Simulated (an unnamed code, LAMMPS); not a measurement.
# How settings change the result for glassy 75Sc2O3-25SiO2 (mol %) (72 atoms), part 3 of 4

One fixed geometry of glassy 75Sc2O3-25SiO2 (mol %) (72 atoms) is solved on a ladder of settings. A setting counts as converged where the r.m.s. difference of forces stays under 1 % of the r.m.s. force.

unnamed code; Kohn-Sham DFT, PBE, PAW (set soft_2), plane waves.

The cell: 24 Sc, 4 Si and 44 O. The quench rate of 20 K/ps is many orders above laboratory rates. The starting topology of bonds comes from the classical model. Only the Γ point is sampled in the main run, in a cell whose shortest periodic width is 10 Å.

So far. Step 7 (Support functions medium): Forces differ from the reference by 0.55 meV/Å r.m.s., 0.066 % of their size, well within a tolerance of 1 %; the energy by -4.8 meV/atom. It took 2.7 min and 14 cycles; the reference's time can't be set against it, since the two runs asked for unlike analyses. Step 8 (Functional BLYP): Forces differ from the reference by 44 meV/Å r.m.s., 5.2 % of their size; the pressure by +3.3 GPa and the gap by -0.013 eV.

### 9. Charge +1 (smearing 0.025 eV, spin polarised)

One electron is taken out with the atoms held, which probes the frontier levels; spin is allowed. Besides, the occupations change to fermi-dirac smearing of 0.025 eV.

This step: Kohn-Sham DFT, PBE, PAW (set soft_2), plane waves (unnamed code).

input.yaml reads:

```yaml
crystal:
  lattice:
    - [9.74808, 0.0, 0.0]
    - [0.0, 9.74808, 0.0]
    - [0.0, 0.0, 9.74808]
  atoms:
    [... the 72 atom lines of step 3 ...]
total_charge: 1
kpoints:
  mp_grid: { grid: [1, 1, 1] }
hamiltonian:
  xc: pbe
scf:
  occupations: { method: fermi_dirac, width: 0.025 }
output:
  forces: true
  stress: true
  populations: true
  dos:
    method: { smearing: { sigma: 0.15 } }
    de: 0.1
    projected: { site_lists: { O: [O], Sc: [Sc], Si: [Si] } }
  eigenvalues: true
  write_density: true
  write_potential: true
  volumetric_format: npy
magnetization:
  spin_polarized: true
```

Run with:

```console
dft run input.yaml --threads 4 --pin off --max-ram 8192MiB --backend cpu --events-out ev --progress --plain --runs-dir out
```

Numbers of over 12 decimals in the logs are rounded to 6 here.

The log of the run:

```text
band count auto-derived: 356 (N_el = 543.0; filled up to band 272; 344 by the electrons, moments and atoms)
[...]
Crystal: 72 atoms, lattice volume = 926.312 Å³
Basis set: ecut = 420 eV, 18037 PW (Γ), exchange–correlation on 144×144×144 points (8 copies of the dense FFT grid, shifted against one another)
Bands: 356, of which v1, the nominal top of the filled ones, is band 272 counted from 1 (271 counted from 0)
Symmetry: 1 space group operations
[...]
k-points: 1
[...]
SCF iter   1: F=—  HF=-78925.260710 eV  |F-HF|=—  |Δ(HF+E_count)|=         —  Δρ=4.74e-2 (↑4.74e-2 ↓4.74e-2)  dr2=2.46e2  dr2_m=0.00e0  M=0.000 μB ∫|m|=0.000 μB  β_m=0.30  ethr=3.10e-3  ⟨swp⟩=5.0  Hψ=1271  notcnv=0  defer=24
[...]
spin=Collinear: Resta preconditioning applied to the charge; magnetization (m = ρ↑ − ρ↓) channel mixes plain (no charge-response kernel on spin).
SCF iter   2: F=—  HF=-78910.940338 eV  |F-HF|=—  |Δ(HF+E_count)|=    1.43e1  Δρ=2.99e-2 (↑2.99e-2 ↓2.99e-2)  dr2=4.84e1  dr2_m=0.00e0  M=0.000 μB ∫|m|=0.000 μB  β_m=0.32  ethr=3.10e-3  ⟨swp⟩=3.0  Hψ=687  notcnv=0  defer=64
SCF iter   3: F=—  HF=-78903.479991 eV  |F-HF|=—  |Δ(HF+E_count)|=    7.46e0  Δρ=1.82e-2 (↑1.82e-2 ↓1.82e-2)  dr2=2.12e1  dr2_m=0.00e0  M=0.000 μB ∫|m|=0.000 μB  β_m=0.55  ethr=3.10e-3  ⟨swp⟩=2.0  Hψ=592  notcnv=0  defer=78
[...]
SCF iter  32: F=—  HF=-78899.221092 eV  |F-HF|=—  |Δ(HF+E_count)|=   1.18e-9  Δρ=1.12e-6 (↑1.39e-7 ↓1.12e-6)  dr2=1.94e-8  dr2_m=2.79e-9  M=0.948 μB ∫|m|=1.105 μB  β_m=0.39  ethr=3.50e-12  ⟨swp⟩=5.5  Hψ=2830  notcnv=0
SCF iter  33: F=-78899.221092 eV  HF=-78899.221092 eV  |F-HF|=3.49e-10  |Δ(HF+E_count)|=  3.35e-10  Δρ=2.64e-7 (↑1.16e-7 ↓2.64e-7)  dr2=1.06e-9  dr2_m=1.09e-10  M=0.948 μB ∫|m|=1.105 μB  ethr=3.50e-12  ⟨swp⟩=5.5  Hψ=2810  notcnv=0
SCF 1 converged in 33 iterations: F = -78899.221092 eV  dr2 = 1.06e-9
[...]
SCF converged after 33 iterations
Magnetization: 0.9480 μB (271.9740 up, 271.0260 down)
Absolute magnetization: 1.1078 μB (∫|ρ↑−ρ↓|, with the PAW one-centre terms)
[...]
Per-site moments (μB) at R_I (Å): [(-0.000861206, 0.834276), (-0.000499519, 0.805551), (-0.000357161, 0.870423), (-0.000906852, 0.841265), (-0.0013261, [...]
Free energy (F): -78899.221092 eV
[...]
Internal energy: -78899.179768 eV  (E = F + TS)
E sigma→0 (E₀):  -78899.200430 eV
Entropy (-TS):   -0.041324 eV (-0.574 meV/atom)
Fermi energy:    6.727097 eV
[...]
Σ components = -78899.221092   (vs F -78899.221092, Δ=0.00e0)
--- Forces (eV/Å), atoms counted from 1 ---
  atom   1  Sc     0.50536079    -0.57011880     0.06895385
  atom   2  Sc     0.27362114    -0.05890467    -0.38343086
  atom   3  Sc     0.17016989     0.16344405     0.00172835
  atom   4  Sc    -0.51894414    -0.34429421     0.06506937
[...]
atom  72  O     -1.56107587     0.90378952    -0.71624367
  max |Σ_I F_I| component: 8.23e-6 eV/Å
--- Stress (GPa, compression-positive) ---
        1.751022      -0.847977      -0.167029
       -0.847977       0.209786      -0.209329
       -0.167028      -0.209328       0.347469
  P = ⅓ Tr σ = 0.7694 GPa (7.694 kbar)
--- Band table (eV) ---
[...]
--- Löwdin populations: 72 sites ---
  site symbol       q [e]    m [muB]
     0     Sc      9.8028    -0.0026
     1     Sc      9.7506    -0.0014
     2     Sc      9.7184    -0.0012
[...]
71      O      6.7721     0.0012
  spilling = 0.004550 (of n_electrons = 543.000000)
```

Wall time 63 s (4 threads of Arm Neoverse V1, shared host); peak memory 2.1 GiB; 4.1 min of CPU time.

The program notes that spin was on with no starting moments and the stability of the SCF solution was not settled.

Keys that differ from the reference: magnetization.spin_polarized = true, scf.occupations.method = "fermi_dirac", scf.occupations.width = 0.025 and total_charge = 1.

Forces differ from the reference by 142 meV/Å r.m.s., 17 % of their size. It took 4.1 times the reference's time (shared host, so rough). The charged cell sits on a uniform background, and 4 levels, counted over both spins, are partly filled, with a moment of 0.95 μB; smearing, self-interaction or a start without moments can each leave the charge so.

The run gave:

* free energy: -78899.2211 eV
* free energy per atom: -1095.8225 eV/atom
* SCF cycles: 33
* pressure: 0.7694 GPa
* r.m.s. force component: 0.8187 eV/Å
* longest force: 3.498 eV/Å
* Fermi energy: 6.727 eV
* levels partly filled by over 2 per cent: 4
* total moment: 0.948 μB
* absolute moment: 1.108 μB
* spilling of the projection: 0.00455

Length of the force by element and coordination:

```
element  coordination  atoms  mean length of the force (eV/Å)  spread  least   most
      O           all     44                             1.11   0.783  0.284   3.46
      O             2      2                            0.656   0.261  0.394  0.917
      O             3     27                             1.31   0.908  0.284   3.46
      O             4     15                            0.819   0.346  0.404   1.94
     Sc           all     24                             1.05   0.454  0.236   2.02
     Sc             4      1                            0.712       0  0.712  0.712
     Sc             5     13                             1.17   0.446  0.475   2.02
     Sc             6     10                            0.918   0.432  0.236   1.73
     Si           all      4                             2.76   0.592   1.85   3.50
```

Löwdin charges by element and coordination (they lack the spilled electrons, 0.034 e an atom on average):

```
element  coordination  atoms  mean charge (e)  spread   least    most
      O           all     44           -0.739  0.0405  -0.807  -0.634
      O             2      2           -0.788  0.0186  -0.807  -0.770
      O             3     27           -0.729   0.045  -0.794  -0.634
      O             4     15           -0.752   0.021  -0.797  -0.721
     Sc           all     24             1.22  0.0448    1.14    1.31
     Sc             4      1             1.23       0    1.23    1.23
     Sc             5     13             1.21  0.0431    1.14    1.28
     Sc             6     10             1.24   0.045    1.17    1.31
     Si           all      4             1.66  0.0041    1.66    1.67
```

Magnetic moments by element and coordination:

```
element  coordination  atoms  mean moment (μB)  spread    least     most
      O           all     44            0.0198  0.0338   3.0e-4    0.164
      O             2      2            0.0108  0.0105   3.0e-4   0.0213
      O             3     27            0.0253  0.0416   9.0e-4    0.164
      O             4     15            0.0113  0.0091   6.0e-4   0.0295
     Sc           all     24           -0.0011  0.0011  -0.0042        0
     Sc             4      1           -0.0013       0  -0.0013  -0.0013
     Sc             5     13           -0.0011  0.0011  -0.0042        0
     Sc             6     10           -0.0012  0.0011  -0.0037  -1.0e-4
     Si           all      4           -1.0e-4  1.0e-4  -2.0e-4        0
```

Density of states as counts of states in windows of 1 eV (from the Fermi level), total and the larger projections:

```
from (eV)  to (eV)  total up  total down   O p  Sc d
      -10       -8       0.0         0.0   0.0   0.0
       -8       -7       0.9         0.9   1.2   0.0
       -7       -6       1.2         1.2   1.6   0.1
       -6       -5       2.2         2.2   3.0   0.2
       -5       -4       9.4         9.3  14.0   1.5
       -4       -3      15.3        14.9  23.2   4.3
       -3       -2      37.2        37.0  59.2  11.6
       -2       -1      34.9        34.6  59.0   8.2
       -1        0      30.1        29.7  54.7   3.8
        0        1       0.8         2.3   2.9   0.1
        1        3       0.0         0.0   0.0   0.0
        3        4       5.0         4.9   0.6   8.5
        4        5      29.2        29.1   4.3  50.7
```

Between -26 and -10 eV lie 139 more states.

The stored curve holds about 400 of the 543 electrons; the rest, give or take the few that broadening carries across the Fermi level, lie in deeper levels below its range.

The levels nearest the highest filled one (over half full), pooled over k-points and spins:

```
level less the highest filled one (eV)  occupation
                                -0.107       0.997
                                -0.101       0.996
                               -0.0771        0.99
                                -0.059        0.98
                               -0.0174       0.901
                                     0       0.819
                                0.0565       0.321
                                  3.53           0
                                  3.53           0
                                  3.71           0
                                  3.71           0
                                  3.84           0
```

Spin density in the ac plane at fractional y = 0.893, with atoms of Sc and Si and O within 0.2 Å of it.

Ten even steps from '0' (-0.03 × 1e-2 e/Å³) to '9' (1.54 × 1e-2 e/Å³), each cell a mean:
```
000120000000000000000000000
000000000000000000000000000
000000000000000000000000000
000000000000000000000000000
000000000000000000000000000
000000000011000000000000000
000010000001000000000000000
000000000000000000000000000
000000000000000000000131000
122000000000000000001321000
144000002520000000001200000
011000025950000000000000000
000000027310000000000000000
000000011100000000000000000
000000000000000000000000000
000000000000000001100000000
000000000000000012200000000
000000000000000001000000000
000000000000000000000000000
000000000000000000000000000
000000000000000000000000000
000000000000000000000001100
002210000000000000000000000
001461000000000000000000000
```
Columns run along a (9.7 Å), rows up along c (9.7 Å). Atoms in or near the plane, at fractional coordinates: Sc at (0.45, 0.34), Si at (0.09, 0.86), Si at (0.79, 0.96), O at (0.92, 0.86), O at (0.13, 0.02), O at (0.80, 0.60), O at (0.33, 0.50).

Electrostatic potential energy in the ac plane at fractional y = 0.893, with atoms of Sc and Si and O within 0.2 Å of it. With pseudopotentials it is smooth inside the atoms' cores, unlike the true potential.

Ten even steps from '0' (-41 eV) to '9' (13 eV), each cell a mean:
```
985248999986668899840003799
853368999987678999851004668
610037999998888999985454113
510027999999999999998885102
742268999999999999999998547
987789999999999888899999999
999999999999998766899999999
999999999999998656789889999
999999999999998766886227999
988999999999998878884005899
844799985479999999997447889
844788851039999999999999889
988888862148889999999999999
999888887676568999999999999
999888899851025899999999999
999988998740004799999999999
888889999851015888899999998
556789999875567886799999987
324689999998889998899999986
424789999999999999999999986
667899999999999999999998998
888789999999999999999987899
984127999998889999987678999
982016999987778999862015899
```
Columns run along a (9.7 Å; values clipped at the 3rd and 97th percentile), rows up along c (9.7 Å). Atoms in or near the plane, at fractional coordinates: Sc at (0.45, 0.34), Si at (0.09, 0.86), Si at (0.79, 0.96), O at (0.92, 0.86), O at (0.13, 0.02), O at (0.80, 0.60), O at (0.33, 0.50).

### 10. Functional PBEsol

PBEsol restores the gradient expansion of exchange for slowly varying densities and usually gives shorter bonds in solids than PBE.

This step: Kohn-Sham DFT, PBEsol, PAW (set soft_2), plane waves (unnamed code).

input.yaml, the sections that differ from step 9:

```yaml
hamiltonian:
  xc: pbesol
scf:
  occupations: { method: gaussian, width: 0.05 }
output:
  forces: true
  stress: true
  populations: true
  dos:
    method: { smearing: { sigma: 0.08 } }
    de: 0.1
    projected: { site_lists: { O: [O], Sc: [Sc], Si: [Si] } }
  eigenvalues: true
# crystal, kpoints: as in step 9
# total_charge: removed
# magnetization: removed
```

The log of the run:

```text
[...]
Crystal: 72 atoms, lattice volume = 926.312 Å³
Basis set: ecut = 420 eV, 18037 PW (Γ), exchange–correlation on 144×144×144 points (8 copies of the dense FFT grid, shifted against one another)
Bands: 344, of which v1, the nominal top of the filled ones, is band 272 counted from 1 (271 counted from 0)
Symmetry: 1 space group operations
[...]
k-points: 1
[...]
SCF iter   1: F=—  HF=-77960.004046 eV  |F-HF|=—  |Δ(HF+E_count)|=         —  Δρ=1.41e-2  dr2=1.56e0  ethr=1.77e-3  ⟨swp⟩=5.0  Hψ=1279  notcnv=0  defer=18
[...]
SCF iter   9: F=—  HF=-77959.634958 eV  |F-HF|=—  |Δ(HF+E_count)|=   6.80e-7  Δρ=6.02e-6  dr2=3.63e-7  ethr=6.02e-10  ⟨swp⟩=2.0  Hψ=452  notcnv=0  defer=68
SCF iter  10: F=-77959.634958 eV  HF=-77959.634958 eV  |F-HF|=2.97e-8  |Δ(HF+E_count)|=   1.41e-7  Δρ=2.85e-6  dr2=8.01e-8  ethr=1.84e-11  ⟨swp⟩=12.0  Hψ=1546  notcnv=0
SCF 1 converged in 10 iterations: F = -77959.634958 eV  dr2 = 8.01e-8
[...]
SCF converged after 10 iterations
Free energy (F): -77959.634958 eV
[...]
Internal energy: -77959.634958 eV  (E = F + TS)
E sigma→0 (E₀):  -77959.634958 eV
Fermi energy:    8.426750 eV
[...]
Σ components = -77959.634958   (vs F -77959.634958, Δ=0.00e0)
--- Forces (eV/Å), atoms counted from 1 ---
  atom   1  Sc     0.55970829    -0.64589259     0.39414125
  atom   2  Sc     0.30579791    -0.13988661    -0.49418775
  atom   3  Sc     0.23271509     0.29241770    -0.06194772
  atom   4  Sc    -0.09113536    -0.26026104    -0.04678357
[...]
atom  72  O     -1.59183764     0.86988947    -0.70174467
  max |Σ_I F_I| component: 2.23e-4 eV/Å
--- Stress (GPa, compression-positive) ---
       -3.981547      -0.833328      -0.031570
       -0.833328      -5.299256      -0.205207
       -0.031570      -0.205207      -5.167976
  P = ⅓ Tr σ = -4.8163 GPa (-48.163 kbar)
--- Band table (eV) ---
[...]
--- Löwdin populations: 72 sites ---
  site symbol       q [e]
     0     Sc      9.8406
     1     Sc      9.7849
     2     Sc      9.7535
[...]
71      O      6.7597
  spilling = 0.004825 (of n_electrons = 544.000000)
```

Elapsed: 14 s, on 4 threads; peak memory 1.3 GiB; 54 s of CPU time.

Forces differ from the reference by 46 meV/Å r.m.s., 5.5 % of their size; the pressure by -4.6 GPa and the gap by -0.024 eV.

### 11. JTH PAW set (1380 eV)

The potentials are swapped, which tests an error that a higher cutoff doesn't remove. Both sets freeze the same number of core electrons. Besides, the cutoff goes from 420 to 1380 eV.

This step: Kohn-Sham DFT, PBE, PAW (jth set), plane waves (unnamed code).

Changes to input.yaml since step 10:

```diff
@@ -10,3 +10,4 @@
 hamiltonian:
-  xc: pbesol
+  xc: pbe
+  pseudopotentials: { kind: paw, source: jth }
 scf:
```

The log of the run:

```text
Warning: <dir> the checks of this Sc dataset prove no rule for summing its radial tables, as where they were carried onto another mesh than they were made on, and Gregory's rule is taken, under which a leading mesh point left out moves its sums only by what lay on the interval it spanned. [...]
Warning: <dir> the checks of this Si dataset prove no rule for summing its radial tables, as where they were carried onto another mesh than they were made on, and Gregory's rule is taken, under which a leading mesh point left out moves its sums only by what lay on the interval it spanned. [...]
Warning: <dir> the checks of this O dataset prove no rule for summing its radial tables, as where they were carried onto another mesh than they were made on, and Gregory's rule is taken, under which a leading mesh point left out moves its sums only by what lay on the interval it spanned. [...]
[...]
Crystal: 72 atoms, lattice volume = 926.312 Å³
Basis set: ecut = 1380 eV, 107783 PW (Γ), exchange–correlation on 300×300×300 points (8 copies of the dense FFT grid, shifted against one another)
Bands: 344, of which v1, the nominal top of the filled ones, is band 272 counted from 1 (271 counted from 0)
Symmetry: 1 space group operations
[...]
k-points: 1
[...]
SCF iter   1: F=—  HF=-78908.601166 eV  |F-HF|=—  |Δ(HF+E_count)|=         —  Δρ=9.66e-2  dr2=2.57e2  ethr=3.10e-3  ⟨swp⟩=7.0  Hψ=1678  notcnv=0
[...]
SCF iter  13: F=—  HF=-78885.739986 eV  |F-HF|=—  |Δ(HF+E_count)|=   2.16e-7  Δρ=5.89e-6  dr2=3.62e-7  ethr=5.84e-10  ⟨swp⟩=2.0  Hψ=453  notcnv=0  defer=67
SCF iter  14: F=-78885.739986 eV  HF=-78885.739986 eV  |F-HF|=1.16e-8  |Δ(HF+E_count)|=   1.03e-7  Δρ=2.17e-6  dr2=4.81e-8  ethr=1.84e-11  ⟨swp⟩=23.0  Hψ=3487  notcnv=0
SCF 1 converged in 14 iterations: F = -78885.739986 eV  dr2 = 4.81e-8
[...]
SCF converged after 14 iterations
Free energy (F): -78885.739986 eV
[...]
Internal energy: -78885.739986 eV  (E = F + TS)
E sigma→0 (E₀):  -78885.739986 eV
Fermi energy:    8.485980 eV
[...]
Σ components = -78885.739986   (vs F -78885.739986, Δ=0.00e0)
--- Forces (eV/Å), atoms counted from 1 ---
  atom   1  Sc     0.57674297    -0.64222852     0.34829165
  atom   2  Sc     0.27756442    -0.04208910    -0.48557153
  atom   3  Sc     0.19150401     0.24845031    -0.11626043
  atom   4  Sc    -0.15870348    -0.22480393     0.08469922
[...]
atom  72  O     -1.38131092     0.79503455    -0.62436061
  max |Σ_I F_I| component: 7.16e-5 eV/Å
--- Stress (GPa, compression-positive) ---
        0.705986      -0.846041      -0.116186
       -0.846041      -0.617633      -0.224041
       -0.116186      -0.224041      -0.556144
  P = ⅓ Tr σ = -0.1559 GPa (-1.559 kbar)
--- Band table (eV) ---
[...]
--- Löwdin populations: 72 sites ---
  site symbol       q [e]
     0     Sc      9.8747
     1     Sc      9.8172
     2     Sc      9.7792
[...]
71      O      6.7794
  spilling = 0.004181 (of n_electrons = 544.000000)
```

The job ended after 100 s (4 threads; peak memory 7.4 GiB).

Notices of the run: radial quadrature taken.

Keys that differ from the reference: hamiltonian.pseudopotentials.kind = "paw" and hamiltonian.pseudopotentials.source = "jth".

Forces differ from the reference by 58 meV/Å r.m.s., 7.0 % of their size; the pressure by +0.061 GPa. It took 100 s and 14 cycles; the reference's time can't be set against it, since the two runs asked for unlike analyses.

### 12. The ladder side by side

Each row is set against the plane-wave reference (Kohn-Sham DFT, PBE, PAW (set soft_2), plane waves; r.m.s. force component 0.831 eV/Å). Energies are set beside the reference only for runs with its functional, potentials and electron count. The program adds a Pulay correction for the finite basis to its stress, so pressure follows the cutoff otherwise than in a code without one. Times are for 4 threads of Arm Neoverse V1, shared host. The reference's time includes grids, which some other runs skip.

```
                                          run  Δ force, r.m.s. (meV/Å)  share of r.m.s. force (%)  Δ energy (meV/atom)  Δ pressure (GPa)  Δ gap (eV)  cycles     time  host memory (GiB)
                                    reference                        -                          -                    -                 -           -      10     15 s                1.2
                                 k-mesh 2×2×2                     16.5                       1.99                -2.25            0.0013     -0.0756      10  2.3 min                6.1
    rPW86 exchange with PBE correlation+rVV10                     63.9                       7.68                    -             0.651     -0.0365      10     23 s                1.5
                                cutoff 200 eV                      370                       44.6                 4372             -3.45     -0.0427      12    7.1 s               0.63
                     support functions medium                     0.55                     0.0661                -4.80            0.0056     -3.0e-4      14  2.7 min                2.8
                              functional BLYP                     43.6                       5.24                    -              3.28     -0.0125      10     15 s                1.3
charge +1 (smearing 0.025 eV, spin polarised)                      142                       17.0                    -                 -           -      33     63 s                2.1
                            functional PBEsol                     46.1                       5.55                    -             -4.60     -0.0239      10     14 s                1.3
                        JTH PAW set (1380 eV)                     57.8                       6.95                    -            0.0609      8.0e-4      14    100 s                7.4
```

(Continued in part 4 of 4.)

[Logs are printed without paths, hosts, clocks, repeated set-up lines and the standing remarks that a program may print on its own settings, such as how far it seeks lower states.]

[Hosts, paths, dates, database ids (printed as entryN), source tags and the programs' standing remarks are cut or masked in the printed files.]
